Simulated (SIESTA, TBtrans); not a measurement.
# 7 layers of LiF(001) between Fe(100) leads (relaxed at zero bias, lead layers held): electron transport, part 4 of 5

A study of how the conductance of 7 layers of LiF(001) between Fe(100) leads (relaxed at zero bias, lead layers held) changes with the level of theory. The current runs along the third cell vector; the first and last atoms are layers of the leads.

SIESTA 5.4.2 and TBtrans 5.4.2; PBE, numerical atomic orbitals (DZP), PseudoDojo norm-conserving files converted to PSML; other levels are named step by step (the session's first sound run).

So far. Step 3 (Bulk run of the lead): SIESTA lists orbital radii in bohr. The longest on the lead's atoms, 6.58 bohr, is 3.48 Å, so two such orbitals overlap up to 6.96 Å; the nearest atoms of layers two apart are 10.11 Å apart. The projectors of the pseudopotentials let the Hamiltonian reach a little farther than the overlap. Step 4 (The junction at zero bias, case PBE, DZP, periodic): This run is periodic; the leads' self-energies come in only at the next step.

**5. T(E) at 0 V, case PBE, DZP, periodic**

This step: PBE, numerical atomic orbitals (DZP), PseudoDojo norm-conserving files converted to PSML; Hamiltonian of the periodic cell between leads' self-energies (TBtrans 5.4.2).

With the Hamiltonian fixed, the transmission follows on an energy grid along the real axis; no further self-consistency is needed.

The input, TBT.fdf:

```
TS.Voltage 0 eV
TBT.HS DEV.TSHS
%block TBT.k
  18 0 0 0.0
  0 18 0 0.0
  0 0 1 0.0
%endblock TBT.k
%block TBT.Contour.line
  from -1.02 eV to 1.02 eV
  delta 0.04 eV
  method mid-rule
%endblock TBT.Contour.line
TBT.T.Bulk true
TBT.DOS.Gf true
TBT.T.Eig 0
TBT.Elecs.Eta 0.0001 eV
%include DEV.fdf
```

Command:

```bash
> OMP_NUM_THREADS=1 mpirun -n 4 tbtrans TBT.fdf > periodic.tbt0.out
```

Output:

```text
[set-up: chosen lines alone; mixer, timer, moment and ruler lines and repeats of a warning are left out throughout]
                           *  WELCOME TO TBtrans  *
reinit: Reading from file TBT.fdf
reinit: System Label: DEV
tbt: Number of transport k-points = 164
tbt: Electronic temperature (reference)             =  300.0000 K
tbt: No applied bias
tbt:           >> Electrodes <<
tbt: >> Left
tbt:   Chemical shift                               =    0.000000 eV
tbt:   Electronic temperature                       =  300.000000 K
tbt:   Electrode self-energy imaginary Eta          =  0.1000E-03 eV
tbt: >> Right
tbt:   Chemical shift                               =    0.000000 eV
tbt:   Electronic temperature                       =  300.000000 K
tbt:   Electrode self-energy imaginary Eta          =  0.1000E-03 eV
ts:              >> TBtrans contour <<
 Left principal cell is perfect!
 Right principal cell is perfect!
Region (19): [A]-device
  [ 7 -- 25 ]
  [ 1 -- 6 ]
  [ 26 -- 31 ]
  [ 22 -- 25 ]
Region (4): [TRI] device region
tbt: [memory] sum of electrode and sparse: 11.923 MB
tbt: Estimated file size of DEV.TBT_UP.nc: 14.656 MB
[...]
Currents (ensure entire Fermi function window):
Left -> Right, V [V] / I [A]:  0.00000     V /  0.00000     A
Left -> Right, V [V] / P [W]:  0.00000     V /  0.00000     W
[...]
tbt: Estimated file size of DEV.TBT_DN.nc: 14.656 MB
[...]
Currents (ensure entire Fermi function window):
Left -> Right, V [V] / I [A]:  0.00000     V /  0.00000     A
Left -> Right, V [V] / P [W]:  0.00000     V /  0.00000     W
```

Elapsed: 8.8 min, on 4 MPI ranks of Arm Neoverse V2, shared host; peak memory 0.32 GiB.

Numbers from this step:

```yaml
transmission_of_spin_up: 6.92e-8
transmission_of_spin_down: 2.77e-6
open_channels_spin_up: 1.942
open_channels_spin_down: 0.8695
conductance: 1.93e-6 G₀
conductance_per_area: 1.86e9 S/m²
```

Each spin. Table of transmission by energy, zero at the Fermi level:

```csv
energy (eV),up,down
-1.000,5.8e-8,5.5e-6
-0.920,6.8e-8,2.6e-6
-0.800,8.8e-8,4.6e-6
-0.760,1.2e-7,3.8e-6
-0.720,1.0e-7,3.5e-6
-0.600,1.2e-7,3.4e-6
-0.560,1.2e-7,2.7e-6
-0.520,1.2e-7,2.3e-6
-0.440,1.0e-7,1.8e-6
-0.320,8.9e-8,1.1e-6
-0.240,6.8e-8,3.8e-7
-0.160,6.3e-8,1.4e-7
-0.040,6.9e-8,7.3e-7
0.000,6.9e-8,2.8e-6
0.040,7.1e-8,7.2e-6
0.160,7.6e-8,4.2e-7
0.240,8.3e-8,1.5e-7
0.320,9.1e-8,1.7e-7
0.440,1.0e-7,2.0e-7
0.520,1.1e-7,2.2e-7
0.600,1.1e-7,3.3e-7
0.720,1.3e-7,4.0e-7
0.800,1.5e-7,8.3e-7
0.880,1.7e-7,1.1e-6
0.920,1.3e-7,1.1e-6
1.000,1.6e-7,2.1e-6
```

At the mean Fermi level; k in fractions of b1, b2. Transmission by k, spin up, the first 40 of 164 rows:

```csv
k1,k2,weight,t
-0.4444,0,0.006173,1.36e-8
-0.3889,0,0.006173,2.62e-9
-0.3333,0,0.006173,2.66e-8
-0.2778,0,0.006173,7.39e-8
-0.2222,0,0.006173,1.72e-7
-0.1667,0,0.006173,3.49e-8
-0.1111,0,0.006173,3.70e-7
-0.05556,0,0.006173,1.04e-6
0,0,0.003086,1.05e-6
0.5,0,0.003086,1.72e-10
-0.4444,0.05556,0.006173,7.56e-9
-0.3889,0.05556,0.006173,3.82e-9
-0.3333,0.05556,0.006173,2.29e-8
-0.2778,0.05556,0.006173,7.03e-8
-0.2222,0.05556,0.006173,2.27e-7
-0.1667,0.05556,0.006173,2.43e-7
-0.1111,0.05556,0.006173,1.80e-7
-0.05556,0.05556,0.006173,8.34e-7
0,0.05556,0.006173,1.04e-6
0.05556,0.05556,0.006173,8.34e-7
0.1111,0.05556,0.006173,1.80e-7
0.1667,0.05556,0.006173,2.43e-7
0.2222,0.05556,0.006173,2.27e-7
0.2778,0.05556,0.006173,7.03e-8
0.3333,0.05556,0.006173,2.29e-8
0.3889,0.05556,0.006173,3.82e-9
0.4444,0.05556,0.006173,7.56e-9
0.5,0.05556,0.006173,5.35e-15
-0.4444,0.1111,0.006173,6.70e-12
-0.3889,0.1111,0.006173,1.14e-9
-0.3333,0.1111,0.006173,6.90e-9
-0.2778,0.1111,0.006173,2.38e-8
-0.2222,0.1111,0.006173,1.00e-7
-0.1667,0.1111,0.006173,2.69e-7
-0.1111,0.1111,0.006173,8.13e-8
-0.05556,0.1111,0.006173,1.80e-7
0,0.1111,0.006173,3.70e-7
0.05556,0.1111,0.006173,1.80e-7
0.1111,0.1111,0.006173,8.13e-8
0.1667,0.1111,0.006173,2.69e-7
```

Mulliken DOS an atom, spin up over height of the atomic layer and energy from the Fermi level.

log10 of the mean of each cell in states/eV; the least values stand at a floor. Values, 12 rows by 12 columns:
```
-0.8 -0.9 -1.7 -3.4 -3.4 -4.8 -3.5 -3.2 -1.8 -0.8 -0.8 -0.8
-0.8 -0.9 -1.7 -3.4 -3.4 -4.8 -3.5 -3.2 -1.8 -0.8 -0.8 -0.8
-0.8 -0.9 -1.8 -3.4 -3.4 -4.8 -3.5 -3.2 -1.8 -0.9 -0.8 -0.8
-0.8 -0.9 -1.8 -3.5 -3.5 -4.8 -3.5 -3.3 -1.8 -0.9 -0.8 -0.8
-0.8 -1.0 -1.8 -3.4 -3.5 -4.8 -3.5 -3.3 -1.9 -1.0 -0.8 -0.8
-0.6 -0.9 -1.9 -3.4 -3.5 -4.8 -3.5 -3.3 -1.9 -1.0 -0.7 -0.5
-0.3 -0.8 -1.9 -3.4 -3.5 -4.8 -3.5 -3.3 -1.9 -0.8 -0.4 -0.2
-0.1 -0.5 -1.7 -3.3 -3.5 -4.8 -3.6 -3.3 -1.9 -0.7 -0.2 -0.1
-0.1 -0.6 -1.9 -3.4 -3.5 -4.8 -3.6 -3.3 -1.9 -0.6 -0.1 -0.1
 0.6  0.3 -1.0 -3.5 -3.7 -4.4 -3.6 -3.2 -1.9 -0.5  0.0 -0.1
 0.0 -0.4 -1.9 -3.3 -3.6 -4.8 -3.6 -3.1 -1.9 -0.4  0.0  0.0
 0.1 -0.3 -1.9 -3.1 -3.8 -4.8 -3.7 -2.9 -1.9 -0.4  0.1  0.1
```
Columns: height of the atomic layer (Å) from 9.21 to 30.0 (not evenly spaced); rows upwards: energy from the Fermi level (eV) from -1 to 1.

At the mean Fermi level; k in fractions of b1, b2. Transmission by k, spin down, the first 40 of 164 rows:

```csv
k1,k2,weight,t
-0.4444,0,0.006173,1.47e-7
-0.3889,0,0.006173,1.05e-13
-0.3333,0,0.006173,1.66e-13
-0.2778,0,0.006173,2.84e-12
-0.2222,0,0.006173,5.89e-9
-0.1667,0,0.006173,3.40e-12
-0.1111,0,0.006173,2.24e-12
-0.05556,0,0.006173,3.62e-12
0,0,0.003086,4.45e-12
0.5,0,0.003086,1.13e-7
-0.4444,0.05556,0.006173,4.38e-7
-0.3889,0.05556,0.006173,4.44e-8
-0.3333,0.05556,0.006173,9.27e-7
-0.2778,0.05556,0.006173,1.02e-4
-0.2222,0.05556,0.006173,3.65e-7
-0.1667,0.05556,0.006173,9.95e-7
-0.1111,0.05556,0.006173,3.60e-6
-0.05556,0.05556,0.006173,7.73e-7
0,0.05556,0.006173,3.62e-12
0.05556,0.05556,0.006173,7.73e-7
0.1111,0.05556,0.006173,3.60e-6
0.1667,0.05556,0.006173,9.95e-7
0.2222,0.05556,0.006173,3.65e-7
0.2778,0.05556,0.006173,1.02e-4
0.3333,0.05556,0.006173,9.27e-7
0.3889,0.05556,0.006173,4.44e-8
0.4444,0.05556,0.006173,4.38e-7
0.5,0.05556,0.006173,2.25e-7
-0.4444,0.1111,0.006173,3.32e-14
-0.3889,0.1111,0.006173,5.25e-10
-0.3333,0.1111,0.006173,9.26e-8
-0.2778,0.1111,0.006173,4.19e-9
-0.2222,0.1111,0.006173,2.22e-10
-0.1667,0.1111,0.006173,3.33e-9
-0.1111,0.1111,0.006173,5.35e-6
-0.05556,0.1111,0.006173,3.60e-6
0,0.1111,0.006173,2.24e-12
0.05556,0.1111,0.006173,3.60e-6
0.1111,0.1111,0.006173,5.35e-6
0.1667,0.1111,0.006173,3.33e-9
```

Mulliken DOS an atom, spin down over height of the atomic layer and energy from the Fermi level.

log10 of the mean of each cell in states/eV; the least values stand at a floor. Values, 12 rows by 12 columns:
```
-0.4 -0.4 -2.3 -2.6 -3.6 -5.8 -3.6 -2.6 -2.2 -0.4 -0.5 -0.3
-0.7 -0.5 -2.4 -2.9 -3.9 -5.8 -3.8 -2.9 -2.4 -0.5 -0.8 -0.4
-1.0 -0.5 -2.5 -3.1 -4.1 -5.8 -4.1 -3.3 -2.5 -0.5 -1.0 -0.4
-1.1 -0.5 -2.6 -3.5 -4.3 -5.8 -4.4 -3.6 -2.6 -0.5 -1.2 -0.6
-0.8 -0.1 -2.1 -4.3 -4.6 -5.5 -4.6 -4.0 -2.5 -0.4 -1.1 -0.6
-0.6  0.0 -1.7 -5.8 -4.1 -4.5 -4.4 -4.7 -1.8  0.0 -0.6 -0.6
-0.5 -0.2 -2.0 -4.0 -5.8 -4.5 -5.8 -3.9 -2.1 -0.2 -0.4 -0.5
-0.4 -0.4 -2.1 -3.3 -5.6 -4.8 -5.0 -3.4 -2.1 -0.3 -0.4 -0.4
-0.2 -0.3 -1.9 -3.2 -5.3 -4.5 -4.8 -3.3 -1.9 -0.3 -0.2 -0.2
-0.1 -0.2 -1.7 -2.9 -5.8 -4.1 -5.7 -3.1 -1.7 -0.2 -0.1  0.0
 0.0 -0.1 -1.7 -2.9 -5.8 -4.1 -5.8 -3.0 -1.7 -0.1  0.0  0.1
 0.0 -0.2 -1.8 -3.1 -5.8 -4.3 -5.8 -3.2 -1.8 -0.2  0.0  0.0
```
Columns: height of the atomic layer (Å) from 9.21 to 30.0 (not evenly spaced); rows upwards: energy from the Fermi level (eV) from -1 to 1.

Each spin. The open channels of the lead by energy, zero at the Fermi level:

```csv
energy (eV),up,down
-1.000,2.67,2.23
-0.960,2.80,2.41
-0.880,2.70,2.38
-0.840,2.58,2.63
-0.800,2.56,2.68
-0.720,2.35,2.63
-0.680,2.27,2.56
-0.640,2.35,2.51
-0.560,2.40,2.34
-0.520,2.32,2.23
-0.440,2.16,1.94
-0.400,2.23,1.88
-0.360,2.26,1.73
-0.280,2.10,1.50
-0.240,2.21,1.15
-0.200,2.20,1.12
-0.120,2.10,0.980
-0.080,2.11,0.919
-0.040,2.05,0.870
0.000,1.94,0.870
0.040,1.86,0.845
0.080,1.82,0.845
0.120,1.56,0.808
0.200,1.28,0.758
0.240,1.21,0.783
0.280,1.16,0.832
0.360,0.978,0.820
0.400,0.978,0.845
0.440,0.978,0.882
0.520,1.05,0.814
0.560,1.07,0.888
0.640,1.10,1.07
0.680,1.10,1.09
0.720,1.10,1.16
0.800,1.10,1.23
0.840,1.10,1.36
0.880,1.11,1.57
0.960,1.13,1.79
1.000,1.13,1.90
```

Each spin; device region. The density of states by energy, zero at the Fermi level; read off at these points; values in states/eV:

```csv
energy (eV),up,down
-1.000,5.43,4.62
-0.920,4.47,4.23
-0.800,3.87,4.77
-0.720,3.60,4.78
-0.600,3.35,4.11
-0.560,25.5,3.83
-0.520,3.05,3.61
-0.440,2.83,3.09
-0.320,2.67,2.97
-0.240,3.41,1.86
-0.160,2.16,1.90
-0.040,1.62,3.16
0.000,1.44,2.65
0.040,1.28,4.05
0.160,0.839,1.97
0.240,0.729,1.12
0.320,0.714,2.71
0.440,0.735,0.941
0.520,0.745,1.61
0.600,0.791,1.07
0.720,0.783,1.29
0.800,0.851,1.40
0.920,0.784,1.88
1.000,0.918,2.48
```

The conductance is 1.9e-6 G0. That is a thermal mean; T at the Fermi level itself gives 1.4e-6 G0. By hand: With G0 = 2e²/h = 77.48 µS, G = 1.9e-6 × 77.48 µS = 1.5e-4 µS, a resistance of 6.70 GΩ a cell. Per area that is a resistance of 537 Ω µm². The largest transmission for spin up lies at normal incidence, 1.1e-6. The largest transmission for spin down lies at k = (-0.28, 0.06), 1.0e-4.

**6. Self-consistent junction, 0 V, case basis SZP**

This step: PBE, numerical atomic orbitals (SZP), PseudoDojo norm-conserving files converted to PSML; periodic run of the junction (SIESTA 5.4.2).

Changed here: basis SZP. A smaller basis is cheaper as a rule and a larger one more complete; the conductance shows what that is worth. The electrode was run again at this level first.

The input, DEV.fdf:

```
SystemLabel DEV
NumberOfAtoms 31
NumberOfSpecies 3
%block ChemicalSpeciesLabel
  1 26 Fe
  2 9 F
  3 3 Li
%endblock ChemicalSpeciesLabel
LatticeConstant 1.0 Ang
%block LatticeVectors
  2.830000 0.000000 0.000000
  0.000000 2.830000 0.000000
  0.000000 0.000000 39.220000
%endblock LatticeVectors
AtomicCoordinatesFormat Ang
%block AtomicCoordinatesAndAtomicSpecies
  0.000000 0.000000 0.707500 1
  1.415000 1.415000 2.122500 1
  0.000000 0.000000 3.537500 1
  1.415000 1.415000 4.952500 1
  0.000000 0.000000 6.367500 1
  1.415000 1.415000 7.782500 1
  0.000000 0.000000 9.213155 1
  1.415000 1.415000 10.567434 1
  1.415000 1.415000 12.847966 2
  0.000000 0.000000 12.794562 3
  0.000000 0.000000 14.843634 2
  1.415000 1.415000 14.847068 3
  1.415000 1.415000 16.871993 2
  0.000000 0.000000 16.872695 3
  0.000000 0.000000 18.902492 2
  1.415000 1.415000 18.902520 3
  1.415000 1.415000 20.932994 2
  0.000000 0.000000 20.932285 3
  0.000000 0.000000 22.961378 2
  1.415000 1.415000 22.957922 3
  1.415000 1.415000 24.956984 2
  0.000000 0.000000 25.010460 3
  1.415000 1.415000 27.238204 1
  0.000000 0.000000 28.591517 1
  1.415000 1.415000 30.033718 1
  0.000000 0.000000 31.437500 1
  1.415000 1.415000 32.852500 1
  0.000000 0.000000 34.267500 1
  1.415000 1.415000 35.682500 1
  0.000000 0.000000 37.097500 1
  1.415000 1.415000 38.512500 1
%endblock AtomicCoordinatesAndAtomicSpecies
%block DM.InitSpin
  1 2.50
  2 2.50
  3 2.50
  4 2.50
  5 2.50
  6 2.50
  7 2.50
  8 2.50
  23 2.50
  24 2.50
  25 2.50
  26 2.50
  27 2.50
  28 2.50
  29 2.50
  30 2.50
  31 2.50
%endblock DM.InitSpin
XC.Functional GGA
XC.Authors PBE
PAO.BasisSize SZP
PAO.EnergyShift 0.01 Ry
PAO.SplitNorm 0.15
Mesh.Cutoff 300 Ry
ElectronicTemperature 300 K
Spin polarized
MaxSCFIterations 200
SCF.MustConverge true
SCF.DM.Tolerance 0.0001
SCF.H.Tolerance 0.001 eV
SCF.Mixer.Method Pulay
SCF.Mixer.Weight 0.05
SCF.Mixer.History 10
WriteMullikenPop 1
PAO.Polarization.NonPerturbative true
%block kgrid.MonkhorstPack
  10 0 0 0.0
  0 10 0 0.0
  0 0 2 0.0
%endblock kgrid.MonkhorstPack
%block TS.Elecs
  Left
  Right
%endblock TS.Elecs
%block TS.Elec.Left
  HS ELEC.TSHS
  DM-init bulk
  chemical-potential Left
  semi-inf-direction -A3
  electrode-position 1
  bulk true
  Eta 0.0001 eV
  Out-of-core false
  tbt.Out-of-core false
%endblock TS.Elec.Left
%block TS.Elec.Right
  HS ELEC.TSHS
  DM-init bulk
  chemical-potential Right
  semi-inf-direction +A3
  electrode-position end -1
  bulk true
  Eta 0.0001 eV
  Out-of-core false
  tbt.Out-of-core false
%endblock TS.Elec.Right
%block TS.ChemPots
  Left
  Right
%endblock TS.ChemPots
%block TS.ChemPot.Left
  mu V/2
  contour.eq
    begin
      C-Left
      T-Left
    end
%endblock TS.ChemPot.Left
%block TS.Contour.C-Left
  part circle
  from -110.0 eV + V/2 to -10 kT + V/2
  points 40
  method g-legendre
%endblock TS.Contour.C-Left
%block TS.Contour.T-Left
  part tail
  from prev to inf
  points 10
  method g-fermi
%endblock TS.Contour.T-Left
%block TS.ChemPot.Right
  mu -V/2
  contour.eq
    begin
      C-Right
      T-Right
    end
%endblock TS.ChemPot.Right
%block TS.Contour.C-Right
  part circle
  from -110.0 eV - V/2 to -10 kT - V/2
  points 40
  method g-legendre
%endblock TS.Contour.C-Right
%block TS.Contour.T-Right
  part tail
  from prev to inf
  points 10
  method g-fermi
%endblock TS.Contour.T-Right
TS.Elecs.Neglect.Principal true
TS.Contours.Eq.Pole 2.5 eV
%block TS.Contours.nEq
  neq
%endblock TS.Contours.nEq
%block TS.Contour.nEq.neq
  part line
  from -|V|/2 - 5 kT to |V|/2 + 5 kT
  delta 0.02 eV
  method mid-rule
%endblock TS.Contour.nEq.neq
Diag.ParallelOverK true
SaveElectrostaticPotential true
DM.UseSaveDM true
SolutionMethod diagon
TS.HS.Save true
```

Command:

```bash
> OMP_NUM_THREADS=1 mpirun -n 4 siesta DEV.fdf > szp.scf0.out
```

Output:

```text
[...]
initatomlists: Number of atoms, orbitals, and projectors:     31   319   453
siesta: k-grid: Number of k-points = 116
Attempting to read DM from file... Failed...
InitMesh: MESH = 30 x 30 x 432 = 388800
[...]
iscf     Eharris(eV)        E_KS(eV)     FreeEng(eV)     dDmax    Ef(eV) dHmax(eV)
[...]
scf:   49   -64041.400069   -64041.400073   -64041.439810  0.000048 -5.038669  0.001584
   scf:   50   -64041.400074   -64041.400073   -64041.439810  0.000019 -5.038666  0.001305
   scf:   51   -64041.400074   -64041.400074   -64041.439810  0.000009 -5.038656  0.001122
   scf:   52   -64041.400075   -64041.400074   -64041.439810  0.000015 -5.038650  0.000851
[...]
SCF Convergence by DM+H criterion
max |DM_out - DM_in|         :     0.0000150721
max |H_out - H_in|      (eV) :     0.0008511712
SCF cycle converged after 52 iterations
siesta:         Total =  -64041.400074
siesta:         Fermi =      -5.038650
Job completed
```

Elapsed: 6.9 min, on 4 MPI ranks; peak memory 1.1 GiB.

This step gave:

```yaml
free_energy: -64041.4398 eV
fermi_energy: -5.039 eV
orbitals: 319
```

Mulliken moment by element, in μB:

```csv
element,atoms,mean,spread (r.m.s.),least,largest
Fe,17,2.31,0.32,2.13,3.17
F,7,0.01,0.01,0.00,0.03
Li,7,-0.01,0.02,-0.04,0.01
```

The atoms farthest from the mean of their element:

```csv
atom,"x, y, z (Å)",Mulliken moment (μB)
Fe8,"1.42, 1.42, 10.57",3.17
Fe23,"1.42, 1.42, 27.24",3.17
Fe30,"0.00, 0.00, 37.10",2.13
Fe1,"0.00, 0.00, 0.71",2.13
Fe31,"1.42, 1.42, 38.51",2.13
Fe26,"0.00, 0.00, 31.44",2.14
Fe3,"0.00, 0.00, 3.54",2.15
Fe28,"0.00, 0.00, 34.27",2.15
```

The largest force on an atom between the electrode layers is 0.43 eV/Å.

(Part 4 of 5 ends here.)

[Logs are printed without paths, hosts, clocks, repeated set-up lines and the standing remarks that a program may print on its own settings, such as how far it seeks lower states.]

[Hosts, paths, dates, database ids (printed as entryN), source tags and the programs' standing remarks are cut or masked in the printed files.]

[The hand estimate by Mott's formula is printed only where it lies within 25 % of the full integral.]
